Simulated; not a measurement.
## Simulated STM of Rh(111)-(2x1)-Cu, fcc site

Aim: Tersoff-Hamann images and vacuum spectra of Rh(111)-(2x1)-Cu, fcc site.

Main program and level: unnamed code; plane-wave DFT, PBE-D3(BJ), built-in PAW, in the first sound run; inputs show where later runs differ.

Most raw output is cut from this account.

## (1) The structure

The cell holds 9 atoms: 8 Rh and 1 Cu. Cell: a = 5.374 Å, b = 2.687 Å, c = 25.906 Å, α = 90.0°, β = 90.0°, γ = 60.0°. Vacuum lies along c.

## (2) Relaxing the slab

The structure is relaxed first, because levels and dipoles at a surface follow the positions of the outer atoms.

input.yaml

```yaml
crystal:
  lattice:
    - [5.374011537, 0.0, 0.0]
    - [1.3435028843, 2.3270152556, 0.0]
    - [0.0, 0.0, 25.905849293]
  atoms:
    - { symbol: Rh, position: [0.0, 0.0, 0.3281112271] }
    - { symbol: Rh, position: [0.5, 0.0, 0.3281112271] }
    - { symbol: Rh, position: [0.16666667, 0.33333333, 0.4127998624] }
    - { symbol: Rh, position: [0.66666667, 0.33333333, 0.4127998624] }
    - { symbol: Rh, position: [0.33333333, 0.66666667, 0.4974884977] }
    - { symbol: Rh, position: [0.83333333, 0.66666667, 0.4974884977] }
    - { symbol: Rh, position: [0.0, 0.0, 0.582177133] }
    - { symbol: Rh, position: [0.5, 0.0, 0.582177133] }
    - { symbol: Cu, position: [0.1666666667, 0.3333333333, 0.6718887729] }
kpoints:
  mp_grid: { grid: [6, 12, 1] }
hamiltonian:
  xc: pbe
  dispersion: d3bj
scf:
  occupations: { method: fermi_dirac, width: 0.1 }
  convergence: { dr2_threshold: 1.0e-08 }
efield:
  axis: 3
  dipole_correction: true
  ramp_position: 0.97
  ramp_width: 0.06
relax:
  f_tol: 0.015
  max_steps: 90
  constraints: [{ sites: [0, 1, 2, 3] }]
output:
  write_potential: true
  write_density: true
  volumetric_format: npy
```

Launch:

```bash
$ dft run input.yaml --threads 4 --pin off --max-ram 6144MiB --backend cpu --events-out ev --progress --plain --runs-dir out
```

It took 80 s on 4 threads of Intel Xeon at 2.60GHz (Ice Lake), shared host; peak memory 1.3 GiB; 4.9 min of CPU time.

Relaxation path:

| step | energy less that of the first step (eV) | largest force component (eV/Å) |
| --- | --- | --- |
| 1 | 0.0000 | 1.3852 |
| 2 | -0.2278 | 0.6731 |
| 3 | -0.2871 | 0.0974 |
| 4 | -0.2887 | 0.0251 |
| 5 | -0.2889 | 0.0060 |

The run keeps the 2 symmetry operations that it works with, so distortions that break them were not tested.

The atoms that moved most (Å):

| atom | dx | dy | dz | length |
| --- | --- | --- | --- | --- |
| Cu9 | -0.031 | 0.018 | -0.377 | 0.378 |
| Rh7 | -0.021 | 0.012 | -0.052 | 0.058 |
| Rh8 | 0.014 | -0.008 | -0.028 | 0.032 |
| Rh5 | 0.004 | -0.002 | -0.022 | 0.023 |
| Rh6 | -0.003 | 0.002 | -0.018 | 0.018 |

This step gave:

| Item | Value |
| --- | --- |
| energy at zero smearing | -57849.0657 eV |
| work function, upper face | 4.046 eV |
| work function, lower face | 5.161 eV |
| dipole along the normal | 0.07703 e·Å |
| step between the vacuum levels | -1.115 eV |

The relaxation took 5 steps and lowered the energy by 0.29 eV; the largest force on the free atoms ends at 0.0060 eV/Å.

The work function of the upper face is 4.05 eV.

## (3) Images and spectra

This step: plane-wave DFT, PBE-D3(BJ), built-in PAW; Tersoff-Hamann images.

In the Tersoff-Hamann model the current follows the density of the states between the Fermi level and the bias, at the tip's place. That density is a faint tail, so the mesh is dense, empty bands are added and converged tightly, and narrow windows give the spectrum.

input.yaml

```yaml
crystal:
  lattice:
    - [5.3740115369, 0.0, 0.0]
    - [1.3435028843, 2.3270152556, 0.0]
    - [0.0, 0.0, 25.905849293]
  atoms:
    - { symbol: Rh, position: [0.0, 0.0, 0.3281112271] }
    - { symbol: Rh, position: [0.5, 0.0, 0.3281112271] }
    - { symbol: Rh, position: [0.16666667, 0.33333333, 0.4127998624] }
    - { symbol: Rh, position: [0.66666667, 0.33333333, 0.4127998624] }
    - { symbol: Rh, position: [0.3342714787, 0.6657285213, 0.4966243355] }
    - { symbol: Rh, position: [0.8325294279, 0.6674705721, 0.4967940765] }
    - { symbol: Rh, position: [-0.0051647357, 0.0051647357, 0.580155158] }
    - { symbol: Rh, position: [0.5035377313, -0.0035377313, 0.5811137845] }
    - { symbol: Cu, position: [0.1590095201, 0.3409904799, 0.6573482707] }
kpoints:
  mp_grid: { grid: [12, 24, 1] }
hamiltonian:
  xc: pbe
  dispersion: d3bj
scf:
  occupations: { method: fermi_dirac, width: 0.05 }
  convergence: { dr2_threshold: 1.0e-09 }
  n_extra_bands: 20
efield:
  axis: 3
  dipole_correction: true
  ramp_position: 0.97
  ramp_width: 0.06
output:
  band_densities:
    - { e_range: [-0.05, 0] }
    - { e_range: [-0.4, 0] }
    - { e_range: [-1.2, 0] }
    - { e_range: [0, 0.05] }
    - { e_range: [0, 0.4] }
    - { e_range: [0, 1.2] }
    - { e_range: [-2.0, -1.8] }
    - { e_range: [-1.8, -1.6] }
    - { e_range: [-1.6, -1.4] }
    - { e_range: [-1.4, -1.2] }
    - { e_range: [-1.2, -1.0] }
    - { e_range: [-1.0, -0.8] }
    - { e_range: [-0.8, -0.6] }
    - { e_range: [-0.6, -0.4] }
    - { e_range: [-0.4, -0.2] }
    - { e_range: [-0.2, 0.0] }
    - { e_range: [0.0, 0.2] }
    - { e_range: [0.2, 0.4] }
    - { e_range: [0.4, 0.6] }
    - { e_range: [0.6, 0.8] }
    - { e_range: [0.8, 1.0] }
    - { e_range: [1.0, 1.2] }
    - { e_range: [1.2, 1.4] }
    - { e_range: [1.4, 1.6] }
    - { e_range: [1.6, 1.8] }
    - { e_range: [1.8, 2.0] }
  band_residual_tolerance: 0.0001
  dos: { projected: true, e_range: [-5, 4] }
  write_potential: true
  write_density: true
  volumetric_format: npy
```

Elapsed: 91 s, on 4 threads; peak memory 2.9 GiB; 5.9 min of CPU time.

This step gave:

```yaml
energy_at_zero_smearing: -57849.0611 eV
work_function_upper_face: 4.039 eV
work_function_lower_face: 5.168 eV
dipole_along_the_normal: 0.07803 e·Å
decay_constant_at_minus_0p05_v: 1.050 Å⁻¹
decay_constant_at_minus_0p4_v: 1.102 Å⁻¹
decay_constant_at_minus_1p2_v: 1.145 Å⁻¹
decay_constant_at_plus_0p05_v: 1.069 Å⁻¹
decay_constant_at_plus_0p4_v: 1.040 Å⁻¹
decay_constant_at_plus_1p2_v: 0.9901 Å⁻¹
step_between_the_vacuum_levels: -1.129 eV
```

Tip height over the top atom over a1 and a2. Constant current at the density 1.012e-05 e/Å^3, sample bias +0.05 V.

Ten even steps from '_' (3.11 Å) to '@' (3.70 Å):
```
%%@@@@@@@@@@%%##++--::______::==++##
%%@@@@@@@@@@%%##++--::______::==++##
%%@@@@@@@@@@%%##++--::______::==++##
%%@@@@@@@@@@%%##++--::______::==++##
%%@@@@@@@@@@%%**++--::______::==++##
%%@@@@@@@@@@%%**++--..______::==++##
%%@@@@@@@@@@%%**++--..______::==++##
%%@@@@@@@@@@%%**++--..______::==++##
%%@@@@@@@@@@%%**++--..______::==++##
%%@@@@@@@@@@%%##++--..______::==++##
%%@@@@@@@@@@%%##++--..______::==++##
%%@@@@@@@@@@%%##++--..______::==++##
%%@@@@@@@@@@%%##++--..______::==++##
%%@@@@@@@@@@%%##++--..______::==++##
%%@@@@@@@@@@%%##++--::______::==++##
%%@@@@@@@@@@%%##++--::______::==++##
%%@@@@@@@@@@%%##++--::______::==++##
%%@@@@@@@@@@%%##++--::______::==++##
```
Columns: a1 from 0 to 0.944; rows upwards: a2 from 0 to 0.944.

Tip height over the top atom over a1 and a2. Constant current at the density 2.510e-04 e/Å^3, sample bias +1.2 V.

Ten even steps from '_' (3.12 Å) to '@' (3.70 Å):
```
%%@@@@@@@@@@%%**++--::______::==++##
%%@@@@@@@@@@%%**++--::______::==++##
%%@@@@@@@@%%%%**++--..____..::==++##
%%@@@@@@@@%%%%**++--..____..::==++##
%%@@@@@@@@%%%%**++--..____..::==++##
%%@@@@@@@@%%%%**++--..______::==++##
%%@@@@@@@@%%%%**++--..______::==**##
%%@@@@@@@@@@%%**++--..______::==++##
%%@@@@@@@@@@%%**++--..______::==++##
%%@@@@@@@@@@%%**++--..______::==++##
%%@@@@@@@@@@%%**++--..______::==++##
%%@@@@@@@@@@%%**++--..______::==++##
%%@@@@@@@@@@%%**++--..______::==++##
%%@@@@@@@@@@%%##++--..______::==++##
%%@@@@@@@@@@%%##++--..______::==++##
%%@@@@@@@@@@%%##++--..______::==++##
%%@@@@@@@@@@%%##++--..______::==++##
%%@@@@@@@@@@%%##++--::______::==++##
```
Columns: a1 from 0 to 0.944; rows upwards: a2 from 0 to 0.944.

Tip height over the top atom over a1 and a2. Constant current at the density 1.071e-05 e/Å^3, sample bias -0.05 V.

Ten even steps from '0' (3.21 Å) to '9' (3.67 Å):
```
899999865310001356
899999865310001356
899999865310001356
899999865310001357
899999865310002357
899999865310001357
899999865310001357
899999865310001357
899999865310001357
899999865310001357
899999865310001357
899999865310001357
899999865310001356
899999865310001356
899999865310001356
899999865310001356
899999865310001356
899999865310001356
```
Columns: a1 from 0 to 0.944; rows upwards: a2 from 0 to 0.944.

Tip height over the top atom over a1 and a2. Constant current at the density 3.553e-05 e/Å^3, sample bias -0.4 V.

Ten even steps from '_' (3.19 Å) to '@' (3.67 Å):
```
%%@@@@@@@@@@%%##++--..______::--++**
%%@@@@@@@@@@%%**++--..______::--++##
%%@@@@@@@@@@%%**++--..______::--++##
%%@@@@@@@@@@%%**++--..______::--++##
%%@@@@@@@@@@%%**++--..______::--++##
%%@@@@@@@@@@%%**++--..______::--++##
%%@@@@@@@@@@%%**++--..______::--++##
%%@@@@@@@@@@%%**++--..______::--++##
%%@@@@@@@@@@%%**++--..______::--++##
%%@@@@@@@@@@%%**++--..______::--++##
%%@@@@@@@@@@%%**++--..______::--++##
%%@@@@@@@@@@%%**++--..______..--++##
%%@@@@@@@@@@%%##++--..______..--++##
%%@@@@@@@@@@%%##++--..______..--++##
%%@@@@@@@@@@%%##++--..______..--++**
%%@@@@@@@@@@%%##++--..______..--++**
%%@@@@@@@@@@%%##++--..______::--++**
%%@@@@@@@@@@%%##++--..______::--++**
```
Columns: a1 from 0 to 0.944; rows upwards: a2 from 0 to 0.944.

Density over a1 and a2. Constant height 3.5 Å over the top atom, sample bias +0.05 V.

Values in units of 1e-5 e/Å³, 12 rows by 16 columns, each cell a mean:
```
1.3 1.4 1.5 1.5 1.4 1.3 1.1 0.9 0.7 0.6 0.5 0.5 0.6 0.7 0.9 1.1
1.3 1.4 1.5 1.5 1.4 1.3 1.1 0.9 0.7 0.6 0.5 0.5 0.6 0.7 0.9 1.1
1.3 1.4 1.5 1.5 1.4 1.3 1.1 0.9 0.7 0.6 0.5 0.5 0.6 0.7 0.9 1.1
1.3 1.4 1.5 1.5 1.4 1.3 1.1 0.9 0.7 0.6 0.5 0.5 0.6 0.7 0.9 1.1
1.3 1.5 1.5 1.5 1.4 1.3 1.1 0.9 0.7 0.6 0.5 0.5 0.6 0.7 0.9 1.1
1.3 1.5 1.5 1.5 1.4 1.3 1.1 0.9 0.7 0.6 0.5 0.5 0.6 0.7 0.9 1.1
1.3 1.5 1.6 1.5 1.5 1.3 1.1 0.9 0.7 0.6 0.5 0.5 0.6 0.7 0.9 1.1
1.3 1.5 1.6 1.6 1.5 1.3 1.1 0.9 0.7 0.6 0.5 0.5 0.6 0.7 0.9 1.1
1.3 1.5 1.5 1.6 1.5 1.3 1.1 0.9 0.7 0.6 0.5 0.5 0.6 0.7 0.9 1.1
1.3 1.4 1.5 1.5 1.5 1.3 1.1 0.9 0.7 0.6 0.5 0.5 0.6 0.7 0.9 1.1
1.3 1.4 1.5 1.5 1.5 1.3 1.1 0.9 0.7 0.6 0.5 0.5 0.6 0.7 0.9 1.1
1.3 1.4 1.5 1.5 1.4 1.3 1.1 0.9 0.7 0.6 0.5 0.5 0.6 0.7 0.9 1.1
```
Columns: a1 from 0 to 0.944; rows upwards: a2 from 0 to 0.944.

Table of local density of states 4 A over the top atom by energy, zero at the Fermi level; values in e/(Å³ eV):

| energy (eV) | mean over the cell | over Cu (atom 9) | over Rh (atom 7) |
| --- | --- | --- | --- |
| -1.90 | 5.0e-6 | 6.7e-6 | 6.6e-6 |
| -1.70 | 6.5e-6 | 9.4e-6 | 8.5e-6 |
| -1.50 | 6.9e-6 | 9.6e-6 | 8.0e-6 |
| -1.30 | 6.8e-6 | 9.8e-6 | 7.1e-6 |
| -1.10 | 7.1e-6 | 1.1e-5 | 8.7e-6 |
| -0.90 | 1.1e-5 | 1.6e-5 | 1.3e-5 |
| -0.70 | 1.3e-5 | 1.9e-5 | 1.6e-5 |
| -0.50 | 9.8e-6 | 1.3e-5 | 1.2e-5 |
| -0.30 | 2.7e-5 | 3.8e-5 | 3.3e-5 |
| -0.10 | 3.2e-5 | 4.4e-5 | 3.7e-5 |
| -0.03 | 7.5e-5 | 1.0e-4 | 8.7e-5 |
| 0.03 | 7.0e-5 | 1.0e-4 | 8.5e-5 |
| 0.10 | 4.8e-5 | 7.0e-5 | 5.9e-5 |
| 0.30 | 6.5e-5 | 8.8e-5 | 7.6e-5 |
| 0.50 | 9.1e-5 | 1.3e-4 | 1.1e-4 |
| 0.70 | 4.9e-5 | 7.0e-5 | 5.8e-5 |
| 0.90 | 1.1e-4 | 1.6e-4 | 1.4e-4 |
| 1.10 | 1.0e-4 | 1.4e-4 | 1.2e-4 |
| 1.30 | 1.5e-4 | 2.0e-4 | 1.8e-4 |
| 1.50 | 2.1e-4 | 2.8e-4 | 2.4e-4 |
| 1.70 | 2.0e-4 | 2.6e-4 | 2.3e-4 |
| 1.90 | 4.2e-4 | 5.2e-4 | 4.6e-4 |

States from 0 to 1.2 eV. Planar mean of the window's density against height over the top atom:

| height over the top atom (Å) | planar mean of the window's density (e/Å³) |
| --- | --- |
| 1.50 | 0.00904 |
| 1.75 | 0.00614 |
| 2.00 | 0.00404 |
| 2.25 | 0.00261 |
| 2.50 | 0.00167 |
| 2.75 | 0.00105 |
| 3.00 | 6.6e-4 |
| 3.25 | 4.1e-4 |
| 3.50 | 2.5e-4 |
| 3.75 | 1.5e-4 |
| 4.00 | 9.4e-5 |
| 4.25 | 5.7e-5 |
| 4.50 | 3.4e-5 |
| 4.75 | 2.1e-5 |
| 5.00 | 1.3e-5 |
| 5.25 | 7.6e-6 |
| 5.50 | 4.6e-6 |
| 5.75 | 2.8e-6 |
| 6.00 | 1.7e-6 |
| 6.25 | 1.0e-6 |
| 6.50 | 6.2e-7 |
| 6.75 | 3.8e-7 |
| 7.00 | 2.3e-7 |

Projected DOS per atom over height of the atomic layer and energy from the Fermi level. Layers: Rh2 Rh2 Rh2 Rh2 Cu from below.

Ten even steps from '_' (0.11 states/eV) to '@' (6.89 states/eV), each cell a mean:
```
__________
__________
__________
__________
__________
__________
__________
..________
::::::::__
::::::::__
::....::__
::....::..
::....::::
::......%%
::......@@
--..::::++
::::::::::
::::::::::
........__
........__
......::__
..::....__
```
Columns: height of the atomic layer (Å) from 8.5 to 17.0; rows upwards: energy from the Fermi level (eV) from -4.97 to 3.92.

Band density in the ca plane at fractional y = 0.333, with atoms of Rh and Cu within 0.2 Å of it.

Ten steps, logarithmic in the rise over the least value, from '0' (0.000 Å⁻³) to '9' (0.073 Å⁻³), each cell a mean:
```
66653122211355432466653212221100000000000000
65653122221355442466653211111000000000000000
44442356653233332344442111000000000000000000
22222478874111111122221100000000000000000000
11112589973101110112211100000000000000000000
32222587863112221233222110000000000000000000
55542355542244432344443111100000000000000000
76663122211355531455663211111000000000000000
66653122221355431355653112221100000000000000
44442355652233331244442123332100000000000000
22211478863111211122210367532110000000000000
11111478853001110111110489733210000000000000
22222477763112211122221377542110000000000000
54442355543233321344542123332100000000000000
```
Columns run along c (16.0 Å, from fractional 0.31 to 0.93 of the cell), rows up along a (5.4 Å). Atoms in or near the plane, at fractional coordinates: Rh at (0.41, 0.17), Rh at (0.41, 0.67), Cu at (0.66, 0.16).

Band density in the ca plane at fractional y = 0.333, with atoms of Rh and Cu within 0.2 Å of it.

Ten steps, logarithmic in the rise over the least value, from '0' (0.00 Å⁻³) to '9' (0.46 Å⁻³), each cell a mean:
```
55642122221245532356653111211000000000000000
55542123321245532355553211110000000000000000
34332356652234321234332110000000000000000000
22212478863112210122221100000000000000000000
11112579863111110111111100000000000000000000
22212478763112211122221100000000000000000000
44432356542234421244442110000000000000000000
56542122211355531355653211110000000000000000
55542123321355531345553111211000000000000000
44321356642234421234431123322100000000000000
22212478863112210122210367532100000000000000
11112578863111110111110499732100000000000000
22212478763112211122221367532100000000000000
44432255542234421344442123321100000000000000
```
Columns run along c (16.0 Å, from fractional 0.31 to 0.93 of the cell), rows up along a (5.4 Å). Atoms in or near the plane, at fractional coordinates: Rh at (0.41, 0.17), Rh at (0.41, 0.67), Cu at (0.66, 0.16).

Band density in the ca plane at fractional y = 0.333, with atoms of Rh and Cu within 0.2 Å of it.

Ten steps, logarithmic in the rise over the least value, from '0' (0.0 Å⁻³) to '9' (2.8 Å⁻³), each cell a mean:
```
44431011111244321244542101100000000000000000
44431112211234321244442100000000000000000000
33221245532122221133321100000000000000000000
11111366652111110111111000000000000000000000
11111467752000100011111000000000000000000000
22111366652111110122211000000000000000000000
33321234431123321233332100000000000000000000
44431112111244321234542100000000000000000000
44431112211244321234432111110000000000000000
33321245432123321123321123221000000000000000
11111366652111110011110367531000000000000000
11111467752001100011101599731000000000000000
22111356652111110112110367531000000000000000
33321134432123321233321122211000000000000000
```
Columns run along c (16.0 Å, from fractional 0.31 to 0.93 of the cell), rows up along a (5.4 Å). Atoms in or near the plane, at fractional coordinates: Rh at (0.41, 0.17), Rh at (0.41, 0.67), Cu at (0.66, 0.16).

By hand: a state at energy E under a flat barrier decays with κ = 0.512 √(barrier in eV) Å⁻¹. For the window at +0.05 V the mean barrier is 4.04 − (+0.03) = 4.01 eV, so κ = 1.03 Å⁻¹ for states at the zone centre; the fit gives 1.07 Å⁻¹. It is larger, as for states with momentum along the surface, which decay faster.

Over the biases and setpoints the corrugation runs from 0.46 to 0.59 Å.

(Part 1 of 2 ends here.)

[Logs are printed without paths, hosts, clocks, repeated set-up lines and the standing remarks that a program may print on its own settings, such as how far it seeks lower states.]

[Hosts, paths, dates, database ids (printed as entryN), source tags and the programs' standing remarks are cut or masked in the printed files.]
